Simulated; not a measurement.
# Simulated STM of Mo(210), part 2 of 3

What would an STM show on Mo(210) at several biases?

Plane-wave DFT, PBE, built-in PAW (the session's first sound run).

So far, work function, upper face (eV): step 2 (relaxing the slab) 4.12.

### 3. Band densities for the images

This step: plane-wave DFT, PBE, built-in PAW; Tersoff-Hamann images.

In the Tersoff-Hamann model the current follows the density of the states between the Fermi level and the bias, at the tip's place. That density is a faint tail, so the mesh is dense, empty bands are added and converged tightly, and narrow windows give the spectrum.

File input.yaml:

```yaml
crystal:
  lattice:
    - [3.15, 0.0, 0.0]
    - [0.0, 7.04361413, 0.0]
    - [0.0, 0.0, 25.4523369549]
  atoms:
    - { symbol: Mo, position: [0.5, 0.1, 0.3339575464] }
    - { symbol: Mo, position: [0.0, 0.8, 0.3616312887] }
    - { symbol: Mo, position: [0.5, 0.5, 0.3893050309] }
    - { symbol: Mo, position: [0.0, 0.2, 0.4169787732] }
    - { symbol: Mo, position: [0.5, 0.8983815164, 0.4420555071] }
    - { symbol: Mo, position: [0.0, 0.5974832708, 0.4707297865] }
    - { symbol: Mo, position: [0.5, 0.298250446, 0.4995716447] }
    - { symbol: Mo, position: [0.0, -0.0001510389, 0.5277949009] }
    - { symbol: Mo, position: [0.5, 0.7021941953, 0.5532951694] }
    - { symbol: Mo, position: [0.0, 0.3965324879, 0.5836672277] }
    - { symbol: Mo, position: [0.5, 0.0954825143, 0.6103249038] }
    - { symbol: Mo, position: [0.0, 0.7916231292, 0.6355660153] }
    - { symbol: Mo, position: [0.5, 0.5142481944, 0.6580244273] }
kpoints:
  mp_grid: { grid: [20, 10, 1] }
hamiltonian:
  xc: pbe
scf:
  occupations: { method: fermi_dirac, width: 0.05 }
  convergence: { dr2_threshold: 1.0e-09 }
  n_extra_bands: 26
efield:
  axis: 3
  dipole_correction: true
  ramp_position: 0.97
  ramp_width: 0.06
output:
  band_densities:
    - { e_range: [-0.3, 0] }
    - { e_range: [-1.0, 0] }
    - { e_range: [-2.0, 0] }
    - { e_range: [0, 0.3] }
    - { e_range: [0, 1.0] }
    - { e_range: [0, 2.0] }
    - { e_range: [-2.0, -1.8] }
    - { e_range: [-1.8, -1.6] }
    - { e_range: [-1.6, -1.4] }
    - { e_range: [-1.4, -1.2] }
    - { e_range: [-1.2, -1.0] }
    - { e_range: [-1.0, -0.8] }
    - { e_range: [-0.8, -0.6] }
    - { e_range: [-0.6, -0.4] }
    - { e_range: [-0.4, -0.2] }
    - { e_range: [-0.2, 0.0] }
    - { e_range: [0.0, 0.2] }
    - { e_range: [0.2, 0.4] }
    - { e_range: [0.4, 0.6] }
    - { e_range: [0.6, 0.8] }
    - { e_range: [0.8, 1.0] }
    - { e_range: [1.0, 1.2] }
    - { e_range: [1.2, 1.4] }
    - { e_range: [1.4, 1.6] }
    - { e_range: [1.6, 1.8] }
    - { e_range: [1.8, 2.0] }
  band_residual_tolerance: 0.0001
  dos: { projected: true, e_range: [-5, 4] }
  write_potential: true
  write_density: true
  volumetric_format: npy
```

Started as:

```console
dft run input.yaml --threads 4 --pin off --max-ram 6144MiB --backend cpu --events-out ev --progress --plain --runs-dir out
```

Numbers of over 12 decimals in the logs are rounded to 6 here.

Output:

```text
[...]
Crystal: 13 atoms, lattice volume = 564.721 Å³
Basis set: ecut = 420 eV, 11041 PW (Γ)
Bands: 117, of which v1, the nominal top of the filled ones, is band 91 counted from 1 (90 counted from 0)
Symmetry: 2 space group operations
[...]
k-points: 66 of 200 (time reversal used)
[...]
SCF iter   1: F=—  HF=-64419.377637 eV  |F-HF|=—  |Δ(HF+E_count)|=         —  Δρ=6.49e-3  dr2=8.28e-1  ethr=1.77e-3  p=-0.000 e·Å  D=-6.17e-5 V/Å  ΔV_dip=0.00 eV  dr2_dipole=3.33e-4  V_vac-E_F(+/−)=4.11/4.11 eV  ⟨swp⟩=8.3  Hψ=35460  notcnv=0  defer=75
[...]
SCF iter  11: F=-64419.343944 eV  HF=-64419.343944 eV  |F-HF|=4.37e-11  |Δ(HF+E_count)|=   1.99e-9  Δρ=1.77e-7  dr2=2.69e-10  ethr=1.00e-12  p=-0.010 e·Å  D=-3.10e-3 V/Å  ΔV_dip=0.08 eV  dr2_dipole=1.03e-12  V_vac-E_F(+/−)=4.11/4.03 eV  ⟨swp⟩=16.8  Hψ=25870  notcnv=0
SCF 1 converged in 11 iterations: F = -64419.343944 eV  dr2 = 2.69e-10
[...]
NSCF: frozen V_eff on 64 k-points
efield: sawtooth ramp at fractional position 0.9700 (kept from the solve that this one continues, or follows in the run), width 0.0600; the density the first Hamiltonian is built on has a dipole p = -0.010 e·Å; the dipole correction subtracts the counter field D = -3.10e-3 V/Å, which shifts the + side's vacuum level by +0.08 eV against the − side's; the planar-averaged density in the ramp window peaks in size at 1.3e-6 e/Å³
WARN: The output density's exchange-correlation potential varies sharply where the density is thin. Do not read a vacuum level from v_tot or v_xc, or from such a field of the output density. On a cell that repeats whose density bears no net charge and no dipole along the vacuum's axis use v_es (v_loc + v_h of the components); under efield.dipole_correction with no amplitude use v_es + v_field, which holds any externa [...]
SCF converged after 11 iterations
Free energy (F): -64419.343944 eV
[...]
Internal energy: -64419.238519 eV  (E = F + TS)
E sigma→0 (E₀):  -64419.291232 eV
Entropy (-TS):   -0.105426 eV (-8.110 meV/atom)
Fermi energy:    5.040372 eV
Dipole field:    D = -0.003102 V/Å  (p = -0.009682 e·Å, saw-weighted, corrected)
Work function:   Φ+ = 4.1111 eV   Φ− = 4.0322 eV
[...]
--- Band table (eV; the first three rows and the last of 66) ---
  k-point 0: bands = [... 87 lower, 4.3147, 4.6410, 4.7338, 4.8227, 5.0280, 5.0830, 5.1873, 5.2030, ... 22 higher]
  k-point 1: bands = [... 87 lower, 4.3028, 4.6301, 4.7221, 4.8443, 5.0232, 5.1066, 5.1665, 5.2123, ... 22 higher]
  k-point 2: bands = [... 87 lower, 4.4033, 4.5446, 4.7096, 4.9136, 4.9890, 5.1351, 5.2511, 5.2668, ... 22 higher]
  k-point 65: bands = [... 87 lower, 4.9385, 5.0346, 5.1254, 5.3205, 5.4573, 5.5694, 5.7773, 5.7935, ... 22 higher]
--- Band densities, each state counted as filled ---
  window                                       electrons  max residual (eV)  cut levels
  e_range: [-0.3, 0]                            3.510000             3.2e-6           0
  e_range: [-1, 0]                             11.990000             3.2e-6           0
  e_range: [-2, 0]                             27.860000             3.2e-6           0
  e_range: [0, 0.3]                             4.230000             3.0e-5           0
  e_range: [0, 1]                              15.450000             3.5e-5           0
  e_range: [0, 2]                              36.200000             2.9e-5           0
  e_range: [-2, -1.8]                           3.610000             2.5e-6           0
  e_range: [-1.8, -1.6]                         3.320000             2.6e-6           0
  e_range: [-1.6, -1.4]                         3.580000             2.6e-6           0
  e_range: [-1.4, -1.2]                         3.030000             2.6e-6           0
  e_range: [-1.2, -1]                           2.330000             2.6e-6           0
  e_range: [-1, -0.8]                           2.390000             2.7e-6           0
  e_range: [-0.8, -0.6]                         2.790000             2.6e-6           0
  e_range: [-0.6, -0.4]                         2.050000             2.5e-6           0
  e_range: [-0.4, -0.2]                         2.550000             2.7e-6           0
  e_range: [-0.2, 0]                            2.210000             3.2e-6           0
  e_range: [0, 0.2]                             3.070000             2.8e-5           0
  e_range: [0.2, 0.4]                           2.480000             3.0e-5           0
  e_range: [0.4, 0.6]                           3.060000             3.5e-5           0
  e_range: [0.6, 0.8]                           3.580000             2.7e-5           0
  e_range: [0.8, 1]                             3.260000             3.1e-5           0
  e_range: [1, 1.2]                             4.170000             3.5e-5           0
  e_range: [1.2, 1.4]                           3.640000             3.2e-5           0
  e_range: [1.4, 1.6]                           4.340000             3.4e-5           0
  e_range: [1.6, 1.8]                           4.460000             3.5e-5           0
  e_range: [1.8, 2]                             4.140000             2.9e-5           0
```

Wall time 1.8 min (4 threads of AMD EPYC 9R45, shared host); peak memory 4.6 GiB; 7 min of CPU time.

The column dr2 measures how far the density is from self-consistency, as an energy; F and HF (Harris–Foulkes) agree once it is small.

This step gave:

* energy at zero smearing: -64419.2912 eV
* work function, upper face: 4.111 eV
* work function, lower face: 4.032 eV
* dipole along the normal: -0.009682 e·Å
* decay constant at -0.3 V: 1.084 Å⁻¹
* decay constant at -1 V: 1.119 Å⁻¹
* decay constant at -2 V: 1.142 Å⁻¹
* decay constant at +0.3 V: 1.045 Å⁻¹
* decay constant at +1 V: 0.9818 Å⁻¹
* decay constant at +2 V: 0.9385 Å⁻¹
* step between the vacuum levels: 0.07896 eV

Tip height over the top atom over a1 and a2. Constant current at the density 1.049e-03 e/Å^3, sample bias +1 V.

Ten even steps from '_' (2.14 Å) to '@' (3.38 Å):
```
................................................
::::::::::::::::::::::::::::::::::::::::::::::::
------------------------------------------------
================================================
++++++++++++++++++++++++++++++++++++++++++++++++
************************************************
################################################
%%%%%%%%%%%%%%%%%%%%%%%%%%%%%%%%%%%%%%%%%%%%%%%%
%%%%%%%%%%%%@@@@@@@@@@@@@@@@@@@@@@@@@@%%%%%%%%%%
@@@@@@@@@@@@@@@@@@@@@@@@@@@@@@@@@@@@@@@@@@@@@@@@
@@@@@@@@@@@@@@@@@@@@@@@@@@@@@@@@@@@@@@@@@@@@@@@@
@@@@@@@@@@@@@@@@@@@@@@@@@@@@@@@@@@@@@@@@@@@@@@@@
@@@@@@@@@@@@@@@@@@@@@@@@@@@@@@@@@@@@@@@@@@@@@@@@
@@@@@@@@@@@@@@@@@@@@@@@@@@@@@@@@@@@@@@@@@@@@@@@@
%%%%%%%%%%%%%%%%%%%%%%%%%%%%%%%%%%%%%%%%%%%%%%%%
################%%%%%%%%%%%%%%%%%%##############
********************##########******************
++++++++++++++++++++++++++++++++++++++++++++++++
----------------==================--------------
..........::::::::::::::::::::::::::::::........
____________..........................__________
________________________________________________
________________________________________________
________________________________________________
```
Columns: a1 from 0 to 0.958; rows upwards: a2 from 0 to 0.958.

Tip height over the top atom over a1 and a2. Constant current at the density 1.393e-04 e/Å^3, sample bias +2 V.

Ten even steps from '_' (3.83 Å) to '@' (4.82 Å):
```
________________________________________________
................................................
------------------------------------------------
================================================
++++++++++++++++++++++++++++++++++++++++++++++++
************************************************
################################################
%%%%%%%%%%%%%%%%%%%%%%%%%%%%%%%%%%%%%%%%%%%%%%%%
%%%%%%%%%%%%%%@@@@@@@@@@@@@@@@@@@@@@%%%%%%%%%%%%
@@@@@@@@@@@@@@@@@@@@@@@@@@@@@@@@@@@@@@@@@@@@@@@@
@@@@@@@@@@@@@@@@@@@@@@@@@@@@@@@@@@@@@@@@@@@@@@@@
@@@@@@@@@@@@@@@@@@@@@@@@@@@@@@@@@@@@@@@@@@@@@@@@
@@@@@@@@@@@@@@@@@@@@@@@@@@@@@@@@@@@@@@@@@@@@@@@@
@@@@@@@@@@@@@@@@@@@@@@@@@@@@@@@@@@@@@@@@@@@@@@@@
%%%%%%%%%%%%%%%%@@@@@@@@@@@@@@@@@@%%%%%%%%%%%%%%
%%%%%%%%%%%%%%%%%%%%%%%%%%%%%%%%%%%%%%%%%%%%%%%%
################################################
++++++++++******************************++++++++
================================================
------------------------------------------------
................................................
________________________________________________
________________________________________________
________________________________________________
```
Columns: a1 from 0 to 0.958; rows upwards: a2 from 0 to 0.958.

Tip height over the top atom over a1 and a2. Constant current at the density 1.619e-04 e/Å^3, sample bias -0.3 V.

Values in Å, 12 rows by 16 columns, each cell a mean:
```
2.65 2.65 2.64 2.63 2.62 2.61 2.60 2.60 2.60 2.60 2.61 2.61 2.63 2.63 2.64 2.65
2.76 2.76 2.75 2.74 2.73 2.72 2.71 2.71 2.71 2.71 2.72 2.72 2.74 2.75 2.75 2.76
2.94 2.94 2.93 2.92 2.91 2.91 2.90 2.89 2.89 2.89 2.90 2.91 2.92 2.93 2.93 2.94
3.12 3.12 3.12 3.11 3.10 3.09 3.08 3.08 3.08 3.08 3.09 3.09 3.10 3.11 3.12 3.12
3.25 3.25 3.25 3.24 3.23 3.22 3.21 3.21 3.20 3.21 3.21 3.22 3.23 3.24 3.25 3.25
3.30 3.30 3.30 3.29 3.28 3.27 3.26 3.25 3.25 3.25 3.26 3.27 3.28 3.29 3.30 3.30
3.27 3.27 3.26 3.25 3.24 3.23 3.22 3.21 3.21 3.22 3.22 3.23 3.24 3.25 3.26 3.27
3.14 3.14 3.14 3.13 3.12 3.11 3.10 3.10 3.10 3.10 3.11 3.11 3.12 3.13 3.14 3.14
2.94 2.94 2.94 2.94 2.93 2.93 2.93 2.92 2.92 2.92 2.93 2.93 2.94 2.94 2.94 2.94
2.73 2.73 2.73 2.74 2.74 2.74 2.74 2.74 2.74 2.74 2.74 2.74 2.74 2.74 2.73 2.73
2.61 2.61 2.61 2.61 2.61 2.61 2.61 2.61 2.61 2.61 2.61 2.61 2.61 2.61 2.61 2.61
2.60 2.60 2.59 2.59 2.58 2.58 2.57 2.57 2.57 2.57 2.57 2.58 2.59 2.59 2.60 2.60
```
Columns: a1 from 0 to 0.958; rows upwards: a2 from 0 to 0.958.

Tip height over the top atom over a1 and a2. Constant current at the density 6.420e-06 e/Å^3, sample bias -0.3 V.

Values in Å, 12 rows by 16 columns, each cell a mean:
```
4.18 4.18 4.18 4.17 4.17 4.17 4.16 4.16 4.16 4.16 4.16 4.17 4.17 4.17 4.18 4.18
4.29 4.29 4.29 4.29 4.28 4.28 4.28 4.27 4.27 4.27 4.28 4.28 4.28 4.29 4.29 4.29
4.45 4.45 4.45 4.44 4.44 4.44 4.43 4.43 4.43 4.43 4.43 4.44 4.44 4.44 4.45 4.45
4.59 4.59 4.59 4.59 4.58 4.58 4.57 4.57 4.57 4.57 4.57 4.58 4.58 4.59 4.59 4.59
4.69 4.69 4.68 4.68 4.68 4.67 4.67 4.67 4.67 4.67 4.67 4.67 4.68 4.68 4.69 4.69
4.73 4.73 4.72 4.72 4.72 4.71 4.71 4.70 4.70 4.70 4.71 4.71 4.72 4.72 4.73 4.73
4.71 4.71 4.70 4.70 4.70 4.69 4.69 4.69 4.68 4.69 4.69 4.69 4.70 4.70 4.71 4.71
4.63 4.63 4.63 4.63 4.62 4.62 4.61 4.61 4.61 4.61 4.62 4.62 4.62 4.63 4.63 4.63
4.51 4.51 4.51 4.50 4.50 4.50 4.50 4.49 4.49 4.49 4.50 4.50 4.50 4.51 4.51 4.51
4.36 4.36 4.36 4.36 4.36 4.35 4.35 4.35 4.35 4.35 4.35 4.35 4.36 4.36 4.36 4.36
4.23 4.23 4.23 4.22 4.22 4.22 4.22 4.22 4.22 4.22 4.22 4.22 4.22 4.22 4.23 4.23
4.15 4.15 4.15 4.15 4.15 4.15 4.14 4.14 4.14 4.14 4.14 4.15 4.15 4.15 4.15 4.15
```
Columns: a1 from 0 to 0.958; rows upwards: a2 from 0 to 0.958.

Density over a1 and a2. Constant height 4.5 Å over the top atom, sample bias -0.3 V.

Ten even steps from '_' (0.30 × 1e-5 e/Å³) to '@' (1.09 × 1e-5 e/Å³):
```
________________________________________________
________________________________________________
..........______________________________........
................................................
::::::::::::::::::::::::::::::::::::::::::::::::
==============----------------------============
++++++++++++++++++++++++++++++++++++++++++++++++
************************************************
%%%%%%%%%%##############################%%%%%%%%
@@@@@@@@@@%%%%%%%%%%%%%%%%%%%%%%%%%%%%%%@@@@@@@@
@@@@@@@@@@@@@@@@@@@@@@@@@@@@@@@@@@@@@@@@@@@@@@@@
@@@@@@@@@@@@@@@@@@@@@@@@@@@@@@@@@@@@@@@@@@@@@@@@
@@@@@@@@@@@@@@@@@@%%%%%%%%%%%%%%@@@@@@@@@@@@@@@@
%%%%%%%%%%%%%%%%%%%%%%%%%%%%%%%%%%%%%%%%%%%%%%%%
################################################
************************************************
++++++++++++++======================++++++++++++
------------------------------------------------
::::::::::::::::::::::::::::::::::::::::::::::::
................................................
................................................
________________________________________________
________________________________________________
________________________________________________
```
Columns: a1 from 0 to 0.958; rows upwards: a2 from 0 to 0.958.

Local density of states 4 A over the top atom against energy, zero at the Fermi level; values in e/(Å³ eV):

```tsv
energy (eV)	mean over the cell	over Mo (atom 13)
-1.90	6.1e-6	8.8e-6
-1.70	8.0e-6	1.1e-5
-1.50	1.3e-5	1.7e-5
-1.30	2.3e-5	3.3e-5
-1.10	1.8e-5	3.0e-5
-0.90	2.2e-5	3.6e-5
-0.70	3.8e-5	4.5e-5
-0.50	4.9e-5	4.9e-5
-0.30	4.4e-5	5.1e-5
-0.10	7.1e-5	1.2e-4
0.10	9.4e-5	1.7e-4
0.30	8.0e-5	1.4e-4
0.50	1.3e-4	2.2e-4
0.70	2.3e-4	4.5e-4
0.90	2.3e-4	4.7e-4
1.10	2.4e-4	4.9e-4
1.30	2.2e-4	5.0e-4
1.50	2.1e-4	4.6e-4
1.70	2.0e-4	4.2e-4
1.90	1.6e-4	3.5e-4
```

States from -1 to 0 eV. The planar mean of the window's density by height over the top atom:

```tsv
height over the top atom (Å)	planar mean of the window's density (e/Å³)
1.50	0.00921
1.75	0.00565
2.00	0.00340
2.25	0.00202
2.50	0.00119
2.75	7.0e-4
3.00	4.1e-4
3.25	2.4e-4
3.50	1.4e-4
3.75	7.8e-5
4.00	4.5e-5
4.25	2.6e-5
4.50	1.4e-5
4.75	8.2e-6
5.00	4.6e-6
5.25	2.6e-6
5.50	1.5e-6
5.75	8.3e-7
6.00	4.7e-7
6.25	2.6e-7
6.50	1.5e-7
6.75	8.3e-8
7.00	4.7e-8
```

Projected DOS per atom over height of the atomic layer and energy from the Fermi level. Layers: Mo Mo Mo Mo Mo Mo Mo Mo Mo Mo Mo Mo Mo from below.

Ten even steps from '_' (0.18 states/eV) to '@' (2.28 states/eV), each cell a mean:
```
==**##%%####%%######****++
++##++##%%****++%%##****++
##******######**####**++##
##++************++++++++**
%%**++++++==++==++==++**##
@@**====--------==--==++**
##==++::--::--::--::++==++
@@====......::......==--**
##--==..__..........++--**
%%--==....::::::....++--**
**++==::::::::--::::++==++
##++**----======----**++**
******++======++--==**++++
++**++==========--==++++++
**%%++**++========**++%%##
==++**##++**++**++##++**++
====++####%%##%%%%@@++++++
--==--==++==++==++++--==--
::==++****++++==**++==++--
..----++++++++++++++--==::
__..::==**********++::::..
____..--====++==++--....__
```
Columns: height of the atomic layer (Å) from 8.5 to 16.7 (not evenly spaced); rows upwards: energy from the Fermi level (eV) from -4.97 to 2.45.

(Part 2 of 3 ends here.)

[Logs are printed without paths, hosts, clocks, repeated set-up lines and the standing remarks that a program may print on its own settings, such as how far it seeks lower states.]

[Hosts, paths, dates, database ids (printed as entryN), source tags and the programs' standing remarks are cut or masked in the printed files.]
